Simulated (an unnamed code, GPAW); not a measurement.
# MgS (110), 5 units: converging a work function, part 2 of 3

Aim: the settings at which the work function of MgS (110), 5 units stops moving. Where a layer proves gapped, the work function hangs on where the smearing puts the Fermi level, and the band edges take its place.

GPAW 26.7.0 and the unnamed code; unnamed-code plane waves; layer without images along its normal, relaxation of atoms and in-plane cell (the session's first sound run).

So far. Step 2 (Relaxing the atoms): The relaxation lowered the energy of the cell by 0.615 eV.

### Step 3. The slab's potential

With the geometry fixed, the planar mean of the potential gives the vacuum level on each side.

This step: GPAW, PAW setups; slab in vacuum (GPAW 26.7.0).

The cell differs from the one that the last finished run ended in (c 38.508 → 21.571 Å).

run.py

```python
import json
import numpy as np
from ase import Atoms
from gpaw import GPAW, PW

slab = Atoms(
    ['Mg', 'S', 'Mg', 'S', 'Mg', 'S', 'Mg', 'S', 'Mg', 'S'],
    positions=[
        [1.92723, 2.47938, 7.33466],
        [1.92723, -0.00000, 7.00000],
        [0.00000, -0.00000, 8.74318],
        [-0.00000, 2.47938, 8.93339],
        [1.92723, 2.47938, 10.78571],
        [1.92723, -0.00000, 10.78571],
        [0.00000, -0.00000, 12.82824],
        [-0.00000, 2.47938, 12.63803],
        [1.92723, 2.47938, 14.23676],
        [1.92723, -0.00000, 14.57142]],
    cell=[[3.85446, 0.0, 0.0], [0.0, 4.95875, 0.0], [0.0, 0.0, 21.5714]],
    pbc=[True, True, False])

slab.calc = GPAW(mode=PW(400), xc='PBE', kpts={'size': (8, 5, 1), 'gamma': True},
                 occupations={'name': 'fermi-dirac', 'width': 0.05}, nbands='200%',
                 convergence={'density': 1e-05}, maxiter=200,
                 poissonsolver={'dipolelayer': 'xy'},
                 symmetry={'tolerance': 1e-3}, txt='slab.txt')
result = {}
energy = slab.get_potential_energy()
fermi = slab.calc.get_fermi_level()
v = slab.calc.get_electrostatic_potential().mean((0, 1)) - fermi
n = slab.calc.get_pseudo_density().mean((0, 1))
L = slab.cell[2, 2]
z = np.arange(len(v)) * L / len(v)
low, high = slab.positions[:, 2].min(), slab.positions[:, 2].max()
below, above = np.interp([low - 4.8, high + 4.8], z, v)
slopes = [np.interp(x, z, np.gradient(v, z)) for x in (low - 4.8, high + 4.8)]
eps = np.array([[slab.calc.get_eigenvalues(k, s) for k in range(len(slab.calc.get_ibz_k_points()))]
                for s in range(slab.calc.get_number_of_spins())]) - fermi
top, bottom = eps[eps < 0].max(), eps[eps > 0].min()
dipole = slab.get_dipole_moment()[2]
print(f'energy {energy:.4f} eV, Fermi level {fermi:.4f} eV, dipole {dipole:.5f} e A')
print(f'potential 4.8 A off the faces, from the Fermi level: lower {below:.4f} eV, upper {above:.4f} eV')
print(f'slope of the potential there: lower {slopes[0]:.5f}, upper {slopes[1]:.5f} eV/A')
print(f'nearest levels on the mesh: {top:.4f} and {bottom:.4f} eV')
print('magnetic moment', round(slab.get_magnetic_moment(), 3))
result.update(energy=energy, fermi=fermi, dipole=dipole, below=below, above=above, slopes=slopes, edges=[top, bottom],
              z=z.tolist(), v=v.tolist(), n=n.tolist(), positions=slab.positions.tolist(),
              forces=slab.get_forces(apply_constraint=False).tolist(), moments=slab.get_magnetic_moments().tolist())
json.dump(result, open('result.json', 'w'))
```

Command:

```
$ OMP_NUM_THREADS=1 OPENBLAS_NUM_THREADS=1 python run.py
```

The program printed:

```text
energy -40.7678 eV, Fermi level 0.0978 eV, dipole 0.00047 e A
potential 4.8 A off the faces, from the Fermi level: lower 4.3377 eV, upper 4.3333 eV
slope of the potential there: lower -0.00014, upper 0.00014 eV/A
nearest levels on the mesh: -1.0867 and 0.9980 eV
magnetic moment 0.0
```

This step gave:

| Item | Value |
| --- | --- |
| dipole along the normal | 4.73e-4 e·Å |
| levels nearest the Fermi level on the mesh | -1.087, 0.9980 eV from the Fermi level |
| upper work function | 4.333 eV |
| lower work function | 4.338 eV |
| upper ionisation energy | 5.420 eV |

The electrostatic potential energy of an electron (without an applied field's), less the Fermi level, planar mean oscillates, so the rows of the table below give means over windows of 1.83 Å about each position, cut where the curve ends. Its maxima inside the range that stand out by 2 % of the span (Å: eV): 8.0: -2.39, 9.8: -0.389, 11.8: -0.390, 13.6: -2.39. Its minima: 7.1: -11.5, 8.8: -12.5, 10.8: -12.6, 12.7: -12.5, 14.5: -11.5.

Table of electrostatic potential energy of an electron (without an applied field's), less the Fermi level, planar mean by z; means over each step:

```tsv
z (Å)	electrostatic potential energy of an electron (without an applied field's), less the Fermi level, planar mean (eV)
0.92	4.34
2.75	4.34
4.58	4.26
6.41	-2.64
8.23	-6.77
10.07	-5.33
11.89	-5.30
13.73	-6.61
15.55	0.516
17.38	4.31
19.21	4.33
21.05	4.33
```

The pseudo valence density, planar mean by z:

```tsv
z (Å)	pseudo valence density, planar mean (e/Å³)
0.00	0
0.65	0
1.08	0
1.73	0
2.37	3.4e-6
2.80	1.1e-5
3.45	6.3e-5
4.10	3.7e-4
4.53	0.00121
5.18	0.00725
5.82	0.0439
6.26	0.128
6.90	0.355
7.55	0.687
7.98	0.227
8.63	0.865
9.28	0.315
9.71	0.199
10.35	0.380
11.00	0.695
11.65	0.195
12.08	0.237
12.73	0.857
13.37	0.271
13.81	0.345
14.45	0.682
15.10	0.190
15.53	0.0774
16.18	0.0133
16.83	0.00219
17.26	6.7e-4
17.90	1.1e-4
18.55	1.9e-5
18.98	6.0e-6
19.63	1.1e-6
20.28	0
20.71	0
21.36	0
```

The layer is gapped, so the Fermi level lies somewhere inside the gap, set by smearing and numerics, and these work functions are no property of the material; the band edges below the vacuum level are. The potential is flat to 1.4e-4 eV/Å where it is read, so the vacuum is wide enough. The geometry is the other program's minimum; here the largest force on a free atom is 0.0065 eV/Å.

### Step 4. Cutoff 200

The cutoff limits how sharply the smooth valence waves can vary, which tells mostly near the atoms.

run.py: that of step 3 with these lines changed.

```diff
@@ -21,3 +21,3 @@
 
-slab.calc = GPAW(mode=PW(400), xc='PBE', kpts={'size': (8, 5, 1), 'gamma': True},
+slab.calc = GPAW(mode=PW(200), xc='PBE', kpts={'size': (8, 5, 1), 'gamma': True},
                  occupations={'name': 'fermi-dirac', 'width': 0.05}, nbands='200%',
```

The program printed:

```text
energy -38.7294 eV, Fermi level 0.0744 eV, dipole 0.00047 e A
potential 4.8 A off the faces, from the Fermi level: lower 4.3629 eV, upper 4.3586 eV
slope of the potential there: lower -0.00005, upper 0.00005 eV/A
nearest levels on the mesh: -1.0624 and 1.0157 eV
magnetic moment 0.0
```

The run finished. A setting was moved off its sound value on purpose, so it serves as a test and not as the result.

The fault put into the input: a cutoff under that of the base run: the energy of the cell lies 2.0 eV from the base value, and the gap on the mesh is 2.08 eV against 2.08 (ecut = 200).

Side by side:

```tsv
quantity	this run	sound run	difference
upper work function (eV)	4.3586	4.3333	0.0253
lower work function (eV)	4.3629	4.3377	0.0253
upper ionisation energy (eV)	5.4210	5.4200	0.00101
```

### Step 5. Cutoff 300

The cutoff limits how sharply the smooth valence waves can vary, which tells mostly near the atoms.

run.py: that of step 4 with these lines changed.

```diff
@@ -21,3 +21,3 @@
 
-slab.calc = GPAW(mode=PW(200), xc='PBE', kpts={'size': (8, 5, 1), 'gamma': True},
+slab.calc = GPAW(mode=PW(300), xc='PBE', kpts={'size': (8, 5, 1), 'gamma': True},
                  occupations={'name': 'fermi-dirac', 'width': 0.05}, nbands='200%',
```

The program printed:

```text
energy -39.7991 eV, Fermi level 0.0745 eV, dipole 0.00047 e A
potential 4.8 A off the faces, from the Fermi level: lower 4.3618 eV, upper 4.3574 eV
slope of the potential there: lower -0.00022, upper 0.00022 eV/A
nearest levels on the mesh: -1.0640 and 1.0154 eV
magnetic moment 0.0
```

The run finished. A setting was moved off its sound value on purpose, so it serves as a test and not as the result.

The fault put into the input: a cutoff under that of the base run: the energy of the cell lies 0.97 eV from the base value, and the gap on the mesh is 2.08 eV against 2.08 (ecut = 300).

Side by side:

```tsv
quantity	this run	sound run	difference
upper work function (eV)	4.3574	4.3333	0.0241
lower work function (eV)	4.3618	4.3377	0.0241
upper ionisation energy (eV)	5.4213	5.4200	0.00137
```

### Step 6. Cutoff 700: ecut = 700

The cutoff limits how sharply the smooth valence waves can vary, which tells mostly near the atoms.

run.py: that of step 5 with these lines changed.

```diff
@@ -21,3 +21,3 @@
 
-slab.calc = GPAW(mode=PW(300), xc='PBE', kpts={'size': (8, 5, 1), 'gamma': True},
+slab.calc = GPAW(mode=PW(700), xc='PBE', kpts={'size': (8, 5, 1), 'gamma': True},
                  occupations={'name': 'fermi-dirac', 'width': 0.05}, nbands='200%',
```

The program printed:

```text
energy -41.1015 eV, Fermi level 0.0654 eV, dipole 0.00047 e A
potential 4.8 A off the faces, from the Fermi level: lower 4.3693 eV, upper 4.3649 eV
slope of the potential there: lower -0.00011, upper 0.00011 eV/A
nearest levels on the mesh: -1.0531 and 1.0311 eV
magnetic moment 0.0
```

Numbers from this step:

```
levels nearest the Fermi level on the mesh : -1.053, 1.031 eV from the Fermi level
upper work function                        : 4.365 eV
lower work function                        : 4.369 eV
upper ionisation energy                    : 5.418 eV
```

The electrostatic potential energy of an electron (without an applied field's), less the Fermi level, planar mean by z:

```tsv
z (Å)	electrostatic potential energy of an electron (without an applied field's), less the Fermi level, planar mean (eV)
0.0	4.37
0.5	4.37
1.0	4.37
1.5	4.37
2.0	4.37
2.5	4.37
3.0	4.37
3.5	4.37
4.0	4.36
4.5	4.34
5.0	4.26
5.5	3.95
6.0	2.69
6.5	-2.08
7.0	-11.3
7.5	-6.49
8.0	-2.37
8.5	-7.20
9.0	-11.8
9.5	-2.41
10.0	-0.828
10.5	-8.39
11.0	-9.93
11.5	-1.32
12.0	-1.63
12.5	-10.7
13.0	-8.51
13.5	-2.48
14.0	-5.48
14.5	-11.5
15.0	-3.33
15.5	2.32
16.0	3.85
16.5	4.24
17.0	4.33
17.5	4.36
18.0	4.36
18.5	4.36
19.0	4.36
19.5	4.36
20.0	4.36
20.5	4.36
21.0	4.36
```

Table of pseudo valence density, planar mean by z:

z (Å), pseudo valence density, planar mean (e/Å³) and a bar:
```
      3.5      0.000 
      4.0      0.000 
      4.5      0.001 
      5.0      0.005 
      5.5      0.018 #
      6.0      0.071 ###
      6.5      0.198 ########
      7.0      0.485 ###################
      7.5      0.771 ##############################
      8.0      0.228 #########
      8.5      0.651 #########################
      9.0      0.619 ########################
      9.5      0.237 #########
     10.0      0.207 ########
     10.5      0.587 #######################
     11.0      0.690 ###########################
     11.5      0.218 ########
     12.0      0.220 #########
     12.5      0.511 ####################
     13.0      0.770 ##############################
     13.5      0.237 #########
     14.0      0.650 #########################
     14.5      0.595 #######################
     15.0      0.218 ########
     15.5      0.084 ###
     16.0      0.022 #
     16.5      0.005 
     17.0      0.001 
     17.5      0.000 
     18.0      0.000
```

The highest filled level lies 1.05 eV under the Fermi level, so the ionisation energy from the upper face is 4.365 + 1.05 = 5.418 eV, against 5.420 eV in the base run.

### Step 7. K mesh 3×2

The mesh in the plane samples the bands: a metal's Fermi level needs it dense, and band edges must lie on it.

run.py: that of step 6 with these lines changed.

```diff
@@ -21,3 +21,3 @@
 
-slab.calc = GPAW(mode=PW(700), xc='PBE', kpts={'size': (8, 5, 1), 'gamma': True},
+slab.calc = GPAW(mode=PW(400), xc='PBE', kpts={'size': (3, 2, 1), 'gamma': True},
                  occupations={'name': 'fermi-dirac', 'width': 0.05}, nbands='200%',
```

The program printed:

```text
energy -40.6505 eV, Fermi level 0.0684 eV, dipole 0.00047 e A
potential 4.8 A off the faces, from the Fermi level: lower 4.3687 eV, upper 4.3643 eV
slope of the potential there: lower -0.00014, upper 0.00014 eV/A
nearest levels on the mesh: -1.0428 and 1.0282 eV
magnetic moment 0.0
```

The run finished with changed settings (kpts = [3, 2]); it serves as a test.

The two runs compared:

```tsv
quantity	this run	sound run	difference
upper work function (eV)	4.3643	4.3333	0.0310
lower work function (eV)	4.3687	4.3377	0.0310
upper ionisation energy (eV)	5.4071	5.4200	-0.0129
```

The two runs differ clearly in the upper work function: 4.36 eV against 4.33 eV.

### Step 8. K mesh 5×3

The mesh in the plane samples the bands: a metal's Fermi level needs it dense, and band edges must lie on it.

run.py: that of step 7 with these lines changed.

```diff
@@ -21,3 +21,3 @@
 
-slab.calc = GPAW(mode=PW(400), xc='PBE', kpts={'size': (3, 2, 1), 'gamma': True},
+slab.calc = GPAW(mode=PW(400), xc='PBE', kpts={'size': (5, 3, 1), 'gamma': True},
                  occupations={'name': 'fermi-dirac', 'width': 0.05}, nbands='200%',
```

The program printed:

```text
energy -40.7625 eV, Fermi level 0.0668 eV, dipole 0.00047 e A
potential 4.8 A off the faces, from the Fermi level: lower 4.3690 eV, upper 4.3646 eV
slope of the potential there: lower -0.00014, upper 0.00014 eV/A
nearest levels on the mesh: -1.0554 and 1.0291 eV
magnetic moment 0.0
```

The run finished with changed settings (kpts = [5, 3]); it serves as a test.

Side by side:

```tsv
quantity	this run	sound run	difference
upper work function (eV)	4.3646	4.3333	0.0313
lower work function (eV)	4.3690	4.3377	0.0313
upper ionisation energy (eV)	5.4200	5.4200	4.5e-5
```

The two runs differ clearly in the upper work function: 4.36 eV against 4.33 eV.

### Step 9. K mesh 12×8: kpts = [12, 8]

The mesh in the plane samples the bands: a metal's Fermi level needs it dense, and band edges must lie on it.

run.py: that of step 8 with these lines changed.

```diff
@@ -21,3 +21,3 @@
 
-slab.calc = GPAW(mode=PW(400), xc='PBE', kpts={'size': (5, 3, 1), 'gamma': True},
+slab.calc = GPAW(mode=PW(400), xc='PBE', kpts={'size': (12, 8, 1), 'gamma': True},
                  occupations={'name': 'fermi-dirac', 'width': 0.05}, nbands='200%',
```

The program printed:

```text
energy -40.7676 eV, Fermi level 0.0832 eV, dipole 0.00047 e A
potential 4.8 A off the faces, from the Fermi level: lower 4.3524 eV, upper 4.3480 eV
slope of the potential there: lower -0.00014, upper 0.00014 eV/A
nearest levels on the mesh: -1.0722 and 1.0125 eV
magnetic moment 0.0
```

This step gave:

```yaml
levels_nearest_the_fermi_level_on_the_mesh: -1.072, 1.013 eV from the Fermi level
upper_work_function: 4.348 eV
lower_work_function: 4.352 eV
upper_ionisation_energy: 5.420 eV
```

Electrostatic potential energy of an electron (without an applied field's), less the Fermi level, planar mean against z:

z (Å), electrostatic potential energy of an electron (without an applied field's), less the Fermi level, planar mean (eV) and a bar from the least value:
```
      0.0        4.4 ##############################
      0.5        4.4 ##############################
      1.0        4.4 ##############################
      1.5        4.4 ##############################
      2.0        4.4 ##############################
      2.5        4.4 ##############################
      3.0        4.4 ##############################
      3.5        4.4 ##############################
      4.0        4.3 ##############################
      4.5        4.3 ##############################
      5.0        4.2 ##############################
      5.5        3.9 #############################
      6.0        2.7 ###########################
      6.5       -2.1 ##################
      7.0      -11.3 #
      7.5       -6.5 ##########
      8.0       -2.4 #################
      8.5       -7.2 ########
      9.0      -11.7 
      9.5       -2.4 #################
     10.0       -0.9 ####################
     10.5       -8.4 ######
     11.0      -10.0 ###
     11.5       -1.4 ###################
     12.0       -1.7 ###################
     12.5      -10.7 ##
     13.0       -8.5 ######
     13.5       -2.5 #################
     14.0       -5.5 ############
     14.5      -11.4 #
     15.0       -3.3 ################
     15.5        2.3 ##########################
     16.0        3.8 #############################
     16.5        4.2 ##############################
     17.0        4.3 ##############################
     17.5        4.3 ##############################
     18.0        4.3 ##############################
     18.5        4.3 ##############################
     19.0        4.3 ##############################
     19.5        4.3 ##############################
     20.0        4.3 ##############################
     20.5        4.3 ##############################
     21.0        4.3 ##############################
```

The highest filled level lies 1.07 eV under the Fermi level, so the ionisation energy from the upper face is 4.348 + 1.07 = 5.420 eV, against 5.420 eV in the base run.

(Continued in part 3 of 3.)

[Logs are printed without paths, hosts, clocks, repeated set-up lines and the standing remarks that a program may print on its own settings, such as how far it seeks lower states.]

[Hosts, paths, dates, database ids (printed as entryN), source tags and the programs' standing remarks are cut or masked in the printed files.]
